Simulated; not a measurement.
## SnGe monolayer under uniaxial strain along a, the zigzag direction, with the width clamped

Aim: how do the optical modes of SnGe monolayer shift and split under this strain?

Calculated with an electronic-structure code; DFT PBEsol, scalar-relativistic, plane waves, PAW; PAW set soft_1.

### 1. The starting structure

The cell holds 2 atoms: 1 Ge and 1 Sn. Cell: a = 4.350 Å, b = 4.350 Å, c = 25.300 Å, α = 90.0°, β = 90.0°, γ = 120.0°. Vacuum lies along c. The height across the vacuum is the one that the program set for its solve, not the one typed.

### 2. Bringing the structure to rest

Harmonic phonons are second derivatives at a point where the forces vanish, and they are wanted at zero stress, so atoms and cell are relaxed first. The program lengthens the typed cell of 20.0 Å along the normal to 25.3 Å, as its cut-off of the electrostatics needs, and moves no atom.

The input, input.yaml:

```yaml
crystal:
  lattice:
    - [4.35, 0.0, 0.0]
    - [-2.175, 3.76721, 0.0]
    - [0.0, 0.0, 20.0]
  atoms:
    - { symbol: Ge, position: [0.333333, 0.666667, 0.51875] }
    - { symbol: Sn, position: [0.666667, 0.333333, 0.48125] }
  periodic: [true, true, false]
kpoints:
  mp_grid: { grid: [9, 9, 1] }
hamiltonian:
  xc: pbesol
  pseudopotentials: { kind: paw, paw: { folder: soft_1 }, xc_functional: pbe }
scf:
  occupations: { method: gaussian, width: 0.01 }
output:
  forces: true
  stress: true
  eigenvalues: true
relax:
  adjacent_minimum: "off"
  f_tol: 0.005
  max_steps: 80
  cell: { stress_2d_tol: 0.02 }
```

Command:

```
> dft run input.yaml --threads 4 --pin off --max-ram 16384MiB --backend cpu --events-out ev --progress --plain --runs-dir out
```

Numbers of over 12 decimals in the logs are rounded to 6 here.

The program printed:

```text
Warning: crystal.periodic: the lattice vector that does not repeat stood 0.000° off the slab's normal, 20.000 Å along it as the deck builds it. The run solves the slab on a vector along the normal, 25.300 Å long, with every atom where it was (on the deck's vector they left 19.25 Å outside them, and the widest stretch free of ions among them is 0.75 Å). A fractional position that the run reports is one of the run's ce [...]
Warning: the atoms were moved onto the symmetric positions of the space group found under crystal.symmetry.tolerance 1.0e-5 (fractional; no operation is sought that the atoms, as they stand in a round, miss by more than twice it, and no atom is moved by as much as it), and the run uses the moved positions. Before a round's move an operation carried an atom to 4.35e-6 Å from where it should land, the largest such dist [...]
crystal.periodic: the lattice vector that does not repeat stood 0.000° off the slab's normal, 20.000 Å along it as the deck builds it. The run solves the slab on a vector along the normal, 25.300 Å long, with every atom where it was (on the deck's vector they left 19.25 Å outside them, and the widest stretch free of ions among them is 0.75 Å). A fractional position that the run reports is one of the run's cell, which [...]
Engine: dft, aarch64-unknown-linux-gnu
Pseudopotentials: kind: paw
Pseudopotential: Ge, paw, valence charge 14, recommended cutoff 420 eV (normal), soft_1/Ge.paw
Pseudopotential: Sn, paw, valence charge 14, recommended cutoff 420 eV (normal), soft_1/Sn.paw
Functional definition: PBEsol
  exchange = pbesol_x
  correlation = pbesol_c
Crystal: 2 atoms, lattice volume = 414.600 Å³
Basis set: ecut = 420 eV, 8119 PW (Γ), exchange–correlation on 60×60×360 points (8 copies of the dense FFT grid, shifted against one another)
Bands: 18, of which v1, the nominal top of the filled ones, is band 14 counted from 1 (13 counted from 0)
Symmetry: 6 space group operations
Space group: P3m1 (ITA 156), of the structure as read, at distance tolerance 7.5e-5 Å
k-points: 12 of 81 (time reversal used)
Non-local potential: Ge, projectors of the file, l = 0: 2, l = 1: 2, l = 2: 3, l = 3: 1
Non-local potential: Sn, projectors of the file, l = 0: 2, l = 1: 2, l = 2: 2, l = 3: 1
PAW form: soft (Blöchl's): semilocal exchange-correlation on the pseudo side does not see the compensation charge
PAW frozen core: Ge, regenerated for the run's functional, and the local potential with it (the file was generated under x = pbe(κ = 0.804, μ = 0.219515), c = pbe(β = 0.066725))
PAW frozen core: Sn, regenerated for the run's functional, and the local potential with it (the file was generated under x = pbe(κ = 0.804, μ = 0.219515), c = pbe(β = 0.066725))
PAW one-centre angular grid: Ge, 590 points (default); XC on 64 Gauss nodes
PAW one-centre angular grid: Sn, 590 points (default); XC on 64 Gauss nodes
Initial density: superposition of atomic densities (neutral atoms: chi_scale 0, normalization atom)
Initial wavefunctions: pseudopotential atomic-orbital guess
Functional: x = pbesol(κ = 0.804, μ = 0.123457), c = pbesol(β = 0.046)
iter 1 solved again at ethr=2.54e-3 eV; its pass at ethr=3.10e-3 eV (dr2=7.11e-1 eV) is discarded
SCF iter   1: F=—  HF=-10202.363861 eV  |F-HF|=—  |Δ(HF+E_count)|=         —  Δρ=9.90e-3  dr2=7.23e-1  ethr=2.54e-3  ⟨swp⟩=1.0  Hψ=1893  notcnv=0
preconditioner: auto → Resta (q_TF=auto, 1.741 Å⁻¹)  ε∞=1.4  [insulator: Δε(μ)=0.212 eV  Ē_g=7.991 eV  σ=0.010 eV  W_gap=1.00  n_scr=44 (ndim 8)  ℏωp=5.2 eV  f_vac=0.781  D(μ)=0.00/eV (n_scr^D=0)  ε∞_Penn≈1.4  vacuum switching on, ρ_ref=4.6e-3 e/Å³]
SCF iter   2: F=—  HF=-10202.222933 eV  |F-HF|=—  |Δ(HF+E_count)|=   1.41e-1  Δρ=5.14e-3  dr2=3.06e-1  ethr=2.54e-3  ⟨swp⟩=4.7  Hψ=452  notcnv=0
preconditioner: auto → LDOS  [insulator: Δε(μ)=0.035 eV  Ē_g=7.796 eV  σ=0.010 eV  W_gap=0.99  n_scr=44 (ndim 8)  ℏωp=5.2 eV  f_vac=0.787  D(μ)=0.25/eV (n_scr^D=2)  ε∞_Penn≈1.4  β→1.0]
SCF iter   3: F=—  HF=-10202.187899 eV  |F-HF|=—  |Δ(HF+E_count)|=   3.50e-2  Δρ=2.41e-3  dr2=1.34e-1  ethr=1.09e-3  ⟨swp⟩=4.9  Hψ=614  notcnv=0
SCF iter   4: F=—  HF=-10202.168391 eV  |F-HF|=—  |Δ(HF+E_count)|=   1.95e-2  Δρ=5.03e-4  dr2=2.62e-3  ethr=4.79e-4  ⟨swp⟩=4.0  Hψ=447  notcnv=0  defer=1
SCF iter   5: F=—  HF=-10202.167881 eV  |F-HF|=—  |Δ(HF+E_count)|=   5.11e-4  Δρ=1.49e-4  dr2=6.39e-5  ethr=9.36e-6  ⟨swp⟩=5.2  Hψ=577  notcnv=0
SCF iter   6: F=—  HF=-10202.167929 eV  |F-HF|=—  |Δ(HF+E_count)|=   4.86e-5  Δρ=4.42e-5  dr2=6.90e-6  ethr=2.28e-7  ⟨swp⟩=2.8  Hψ=457  notcnv=0
SCF iter   7: F=—  HF=-10202.167931 eV  |F-HF|=—  |Δ(HF+E_count)|=   1.34e-6  Δρ=7.03e-6  dr2=1.55e-7  ethr=2.46e-8  ⟨swp⟩=2.8  Hψ=433  notcnv=0
SCF iter   8: F=-10202.167931 eV  HF=-10202.167931 eV  |F-HF|=3.34e-8  |Δ(HF+E_count)|=   3.17e-7  Δρ=1.79e-6  dr2=1.39e-8  ethr=3.57e-10  ⟨swp⟩=11.5  Hψ=1280  notcnv=0
SCF 1 converged in 8 iterations: F = -10202.167931 eV  dr2 = 1.39e-8
  greatest PAW one-centre occupation: 0.998 electrons in one spin orbital (limit 2), on the Ge atom at site 0 (counted from 0), in its partial waves of l = 2
relax step   1: F+E_penalty+E_count = -10202.16793095 eV  Δ(F+E_penalty+E_count) = +0.000e0 eV  max|allowed force component| = 7.414e-2 eV/Å  Δτ_max = 0.0000 Å  P = -0.671 N/m  Ω = 414.600 Å³  fix = [c, alpha, beta]  reactions: c -0.000 N/m  (8 SCF iters, dr2 threshold 1.00e-7 eV, accepted)
Crystal: 2 atoms, lattice volume = 408.366 Å³
Basis set: ecut = 420 eV, 7987 PW (Γ), exchange–correlation on 60×60×360 points (8 copies of the dense FFT grid, shifted against one another)
Initial density: handed on by an earlier stage of this run
Initial wavefunctions: those handed on with the density
iter 1 solved again at ethr=2.55e-6 eV; its pass at ethr=3.10e-3 eV (dr2=7.14e-4 eV) is discarded
SCF iter   1: F=—  HF=-10202.175337 eV  |F-HF|=—  |Δ(HF+E_count)|=         —  Δρ=3.24e-4  dr2=7.29e-4  ethr=2.55e-6  ⟨swp⟩=4.2  Hψ=1793  notcnv=0
preconditioner: auto → Resta (q_TF=auto, 1.745 Å⁻¹)  ε∞=1.4  [insulator: Δε(μ)=0.225 eV  Ē_g=7.815 eV  σ=0.010 eV  W_gap=1.00  n_scr=32 (ndim 8)  ℏωp=5.2 eV  f_vac=0.796  D(μ)=0.00/eV (n_scr^D=0)  ε∞_Penn≈1.4  vacuum switching on, ρ_ref=4.4e-3 e/Å³]
SCF iter   2: F=—  HF=-10202.175238 eV  |F-HF|=—  |Δ(HF+E_count)|=   9.89e-5  Δρ=1.55e-4  dr2=3.31e-4  ethr=2.55e-6  ⟨swp⟩=2.9  Hψ=352  notcnv=0
SCF iter   3: F=—  HF=-10202.175218 eV  |F-HF|=—  |Δ(HF+E_count)|=   2.05e-5  Δρ=9.83e-5  dr2=1.44e-4  ethr=1.18e-6  ⟨swp⟩=2.8  Hψ=364  notcnv=0
SCF iter   4: F=—  HF=-10202.175229 eV  |F-HF|=—  |Δ(HF+E_count)|=   1.11e-5  Δρ=3.69e-5  dr2=7.40e-6  ethr=5.15e-7  ⟨swp⟩=2.1  Hψ=246  notcnv=0
SCF iter   5: F=—  HF=-10202.175231 eV  |F-HF|=—  |Δ(HF+E_count)|=   2.17e-6  Δρ=1.03e-5  dr2=3.27e-7  ethr=2.64e-8  ⟨swp⟩=3.1  Hψ=412  notcnv=0
SCF iter   6: F=-10202.175231 eV  HF=-10202.175231 eV  |F-HF|=1.23e-8  |Δ(HF+E_count)|=   2.15e-7  Δρ=2.47e-6  dr2=3.70e-8  ethr=7.14e-10  ⟨swp⟩=9.7  Hψ=1130  notcnv=0
SCF 2 converged in 6 iterations: F = -10202.175231 eV  dr2 = 3.70e-8
relax step   2: F+E_penalty+E_count = -10202.17523103 eV  Δ(F+E_penalty+E_count) = -7.300e-3 eV  max|allowed force component| = 2.070e-2 eV/Å  Δτ_max = 0.0080 Å  P = -0.204 N/m  Ω = 408.366 Å³  energy of the carried Pulay correction = +6.690e-5 eV  fix = [c, alpha, beta]  reactions: c -0.000 N/m  (6 SCF iters, dr2 threshold 2.00e-7 eV, accepted)
Crystal: 2 atoms, lattice volume = 404.348 Å³
Basis set: ecut = 420 eV, 7903 PW (Γ), exchange–correlation on 60×60×360 points (8 copies of the dense FFT grid, shifted against one another)
iter 1 solved again at ethr=1.90e-6 eV; its pass at ethr=3.10e-3 eV (dr2=5.32e-4 eV) is discarded
SCF iter   1: F=—  HF=-10202.176363 eV  |F-HF|=—  |Δ(HF+E_count)|=         —  Δρ=2.49e-4  dr2=6.02e-4  ethr=1.90e-6  ⟨swp⟩=4.3  Hψ=1760  notcnv=0
preconditioner: auto → Resta (q_TF=auto, 1.748 Å⁻¹)  ε∞=1.4  [insulator: Δε(μ)=0.221 eV  Ē_g=7.833 eV  σ=0.010 eV  W_gap=1.00  n_scr=32 (ndim 8)  ℏωp=5.2 eV  f_vac=0.796  D(μ)=0.00/eV (n_scr^D=0)  ε∞_Penn≈1.4  vacuum switching on, ρ_ref=4.5e-3 e/Å³]
SCF iter   2: F=—  HF=-10202.176195 eV  |F-HF|=—  |Δ(HF+E_count)|=   1.68e-4  Δρ=1.41e-4  dr2=2.25e-4  ethr=1.90e-6  ⟨swp⟩=2.3  Hψ=347  notcnv=0
SCF iter   3: F=—  HF=-10202.176181 eV  |F-HF|=—  |Δ(HF+E_count)|=   1.34e-5  Δρ=8.88e-5  dr2=2.13e-4  ethr=8.02e-7  ⟨swp⟩=3.6  Hψ=412  notcnv=0
SCF iter   4: F=—  HF=-10202.176148 eV  |F-HF|=—  |Δ(HF+E_count)|=   3.36e-5  Δρ=2.43e-5  dr2=2.02e-6  ethr=7.61e-7  ⟨swp⟩=2.1  Hψ=255  notcnv=0
SCF iter   5: F=—  HF=-10202.176171 eV  |F-HF|=—  |Δ(HF+E_count)|=   2.35e-5  Δρ=6.32e-6  dr2=1.79e-7  ethr=7.21e-9  ⟨swp⟩=3.0  Hψ=425  notcnv=0
SCF iter   6: F=-10202.176171 eV  HF=-10202.176171 eV  |F-HF|=8.69e-9  |Δ(HF+E_count)|=   7.06e-8  Δρ=2.03e-6  dr2=1.28e-8  ethr=3.22e-10  ⟨swp⟩=9.8  Hψ=1193  notcnv=0
SCF 3 converged in 6 iterations: F = -10202.176171 eV  dr2 = 1.28e-8
relax step   3: F+E_penalty+E_count = -10202.17617121 eV  Δ(F+E_penalty+E_count) = -9.402e-4 eV  max|allowed force component| = 1.634e-2 eV/Å  Δτ_max = 0.0100 Å  P = +0.033 N/m  Ω = 404.348 Å³  energy of the carried Pulay correction = +1.106e-4 eV  fix = [c, alpha, beta]  reactions: c +0.000 N/m  (6 SCF iters, dr2 threshold 9.00e-8 eV, accepted)
[...]
relax step   4: F+E_penalty+E_count = -10202.17624479 eV  Δ(F+E_penalty+E_count) = -7.358e-5 eV  max|allowed force component| = 1.079e-3 eV/Å  Δτ_max = 0.0034 Å  P = +0.002 N/m  Ω = 405.040 Å³  energy of the carried Pulay correction = +1.030e-4 eV  fix = [c, alpha, beta]  reactions: c +0.000 N/m  (5 SCF iters, dr2 threshold 1.67e-8 eV, accepted)
Initial wavefunctions: pseudopotential atomic-orbital guess (no wavefunctions were taken with the density)
iter 1 solved again at ethr=8.14e-7 eV; its pass at ethr=3.10e-3 eV (dr2=2.28e-4 eV) is discarded
SCF iter   1: F=—  HF=-10202.176199 eV  |F-HF|=—  |Δ(HF+E_count)|=         —  Δρ=5.60e-6  dr2=3.84e-8  ethr=8.14e-7  ⟨swp⟩=5.2  Hψ=2386  notcnv=0
eigensolver tolerance schedule: the retry pair's looser diagonalisation over-reported the residual by 5940.49 of it (diagonalisation noise at an unbounded share of the residual, at the tolerance the schedule requests for it); recorded, not acted on — ethr = c·dr2/N_el stays at c = 1.0e-1
preconditioner: auto → Resta (q_TF=auto, 1.748 Å⁻¹)  ε∞=1.4  [insulator: Δε(μ)=0.217 eV  Ē_g=7.824 eV  σ=0.010 eV  W_gap=1.00  n_scr=32 (ndim 8)  ℏωp=5.2 eV  f_vac=0.796  D(μ)=0.00/eV (n_scr^D=0)  ε∞_Penn≈1.4  vacuum switching on, ρ_ref=4.4e-3 e/Å³]
SCF iter   2: F=—  HF=-10202.176143 eV  |F-HF|=—  |Δ(HF+E_count)|=   5.64e-5  Δρ=3.47e-6  dr2=2.60e-8  ethr=1.37e-10  ⟨swp⟩=4.9  Hψ=696  notcnv=0
SCF iter   3: F=—  HF=-10202.176143 eV  |F-HF|=—  |Δ(HF+E_count)|=  6.44e-10  Δρ=1.48e-6  dr2=1.02e-8  ethr=9.27e-11  ⟨swp⟩=2.0  Hψ=324  notcnv=0
SCF iter   4: F=—  HF=-10202.176143 eV  |F-HF|=—  |Δ(HF+E_count)|=   3.16e-9  Δρ=7.99e-7  dr2=1.35e-8  ethr=3.65e-11  ⟨swp⟩=4.0  Hψ=427  notcnv=0
SCF iter   5: F=—  HF=-10202.176143 eV  |F-HF|=—  |Δ(HF+E_count)|=   1.90e-9  Δρ=3.16e-7  dr2=4.64e-10  ethr=3.65e-11  ⟨swp⟩=2.1  Hψ=272  notcnv=0
SCF iter   6: F=—  HF=-10202.176143 eV  |F-HF|=—  |Δ(HF+E_count)|=  6.55e-11  Δρ=5.62e-8  dr2=1.03e-11  ethr=1.66e-12  ⟨swp⟩=3.6  Hψ=466  notcnv=0
SCF iter   7: F=-10202.176143 eV  HF=-10202.176143 eV  |F-HF|=1.09e-11  |Δ(HF+E_count)|=  3.64e-11  Δρ=1.62e-8  dr2=1.38e-12  ethr=1.00e-12  ⟨swp⟩=9.5  Hψ=1336  notcnv=0
SCF 5 converged in 7 iterations: F = -10202.176143 eV  dr2 = 1.38e-12
relax step   5: F+E_penalty+E_count = -10202.17614258 eV  Δ(F+E_penalty+E_count) = +1.022e-4 eV  max|allowed force component| = 1.084e-3 eV/Å  Δτ_max = 0.0000 Å  P = +0.002 N/m  Ω = 405.040 Å³  fix = [c, alpha, beta]  reactions: c +0.000 N/m  stress off target by 1.74e-3 N/m on what of the cell is left free  SCF on the basis re-selected at this cell (its energy is not comparable with the rows above)  (7 SCF iters)
basis re-selected at this cell: Δ(F+E_penalty+E_count) = +1.022e-4 eV, ΔP = -0.000 N/m vs the last step (what re-selecting the basis moved, of the pressure what is left beyond the Pulay correction that the steps carried, after the strain that the cell walked since its last selection, with what the two solves' SCF thresholds leave and, on support functions, any second-order correction that the steps lacked; it is no m [...]
SCF converged after 7 iterations
Free energy (F): -10202.176143 eV
Harris-Foulkes:  -10202.176143 eV  (|F-HF|=1.09e-11)
Internal energy: -10202.176143 eV  (E = F + TS)
E sigma→0 (E₀):  -10202.176143 eV
Fermi energy:    -4.412114 eV
--- Per-component energies (eV) ---
  E_band       = -614.616417
  E_kinetic    = 259.449428
  E_local      = -28279.141828  (includes V_loc(G=0)·N_el)
  E_nonlocal   = 364.256738
  E_hartree    = 13897.643379
  E_xc         = -194.418477
  E_vxc        = -143.561378  (∫ρ·V_xc dr)
  E_paw        = -6265.843472  (= ΣΔE_a)
  E_vpaw       = -610.906558  (= ΣTr[D̂ρ^β])
  E_aug_tail   = 0.000310  (compensation charges beyond the density's cutoff)
  E_ewald      = 10014.675001
  E_core_change = 1.202777  (= ΣΔE_core)
  E_smearing   = -0.000000  (= −TS)
  E_closure    = 0.000000  (closes the sum)
  Σ components = -10202.176143   (vs F -10202.176143, Δ=0.00e0)
--- Forces (eV/Å), atoms counted from 1 ---
  atom   1  Ge    -0.00000000    -0.00000000     0.00108353
  atom   2  Sn    -0.00000000     0.00000000    -0.00108387
  max |Σ_I F_I| component: 3.41e-7 eV/Å
--- 2D stress c σ (N/m, compression-positive) ---
        0.001743      -0.000000       0.000000
       -0.000000       0.001743       0.000000
        0.000000       0.000000       0.000000
  P = ½ c Tr σ = 0.0017 N/m
--- Band table (eV; the first three rows and the last of 12) ---
  k-point 0: bands = [... 10 lower, -14.8334, -7.7236, -4.7237, -4.7237, -4.0297, -2.1606, -0.7525, -0.7525]
  k-point 1: bands = [... 10 lower, -14.7119, -7.8584, -5.8311, -4.9735, -2.9402, -2.1123, -0.8742, -0.3082]
  k-point 2: bands = [... 10 lower, -14.3537, -8.6726, -6.3249, -5.4679, -2.7013, -2.1617, -0.3015, 0.3111]
  k-point 11: bands = [... 10 lower, -12.4746, -11.5777, -7.7419, -4.5206, -4.3036, -0.3657, 1.1123, 1.1810]
--- Relaxed structure (4 steps of the walk, 4 accepted, 1 SCFs on fresh bases) ---
  F+E_penalty+E_count = -10202.17614258 eV   max|allowed force component| = 1.084e-3 eV/Å   (the final SCF, on the basis selected at the relaxed cell)
  cell:  # Å, volume = 405.0398 Å³
    - [4.299553, 0, 0]
    - [-2.149776, 3.723522, 0]
    - [0, 0, 25.3]
  atoms:
    - { symbol: Ge, position: [0.333333, 0.666667, 0.410026] }
    - { symbol: Sn, position: [0.666667, 0.333333, 0.380488] }
```

Run time: 16 s. Hardware: 4 threads of Arm Neoverse V1, shared host; peak memory 0.67 GiB.

Step by step:

```csv
step,energy less that of the first step (eV),largest force component (eV/Å),volume (Å³)
1,0.0000,0.0741,414.60
2,-0.0073,0.0207,408.37
3,-0.0082,0.0163,404.35
4,-0.0083,0.0011,405.04
5*,-0.0082,0.0011,405.04
```

Relaxation steps marked * repeat the geometry before them on a plane-wave basis chosen anew for their cell, so energy and pressure can jump there.

Forces are held to the 6 operations that the run works with; a distortion that breaks them can't arise in this run.

```csv
cell as run,before,after,change
a (Å),4.350,4.300,-1.2 %
b (Å),4.350,4.300,-1.2 %
```

The relaxed structure:

```xyz
2
Lattice="4.2996 0.0000 0.0000 -2.1498 3.7235 0.0000 0.0000 0.0000 25.3000" Properties=species:S:1:pos:R:3
Ge    0.0000    2.4823   10.3737
Sn    2.1498    1.2412    9.6263
```

Numbers from this step:

```
gap on the k-mesh : 0.2170 eV
area per atom     : 8.005 Å²
```

The relaxation ends with a largest force component of 0.0011 eV/Å.

(Part 1 of 3 ends here.)

[Logs are printed without paths, hosts, clocks, repeated set-up lines and the standing remarks that a program may print on its own settings, such as how far it seeks lower states.]

[Hosts, paths, dates, database ids (printed as entryN), source tags and the programs' standing remarks are cut or masked in the printed files.]
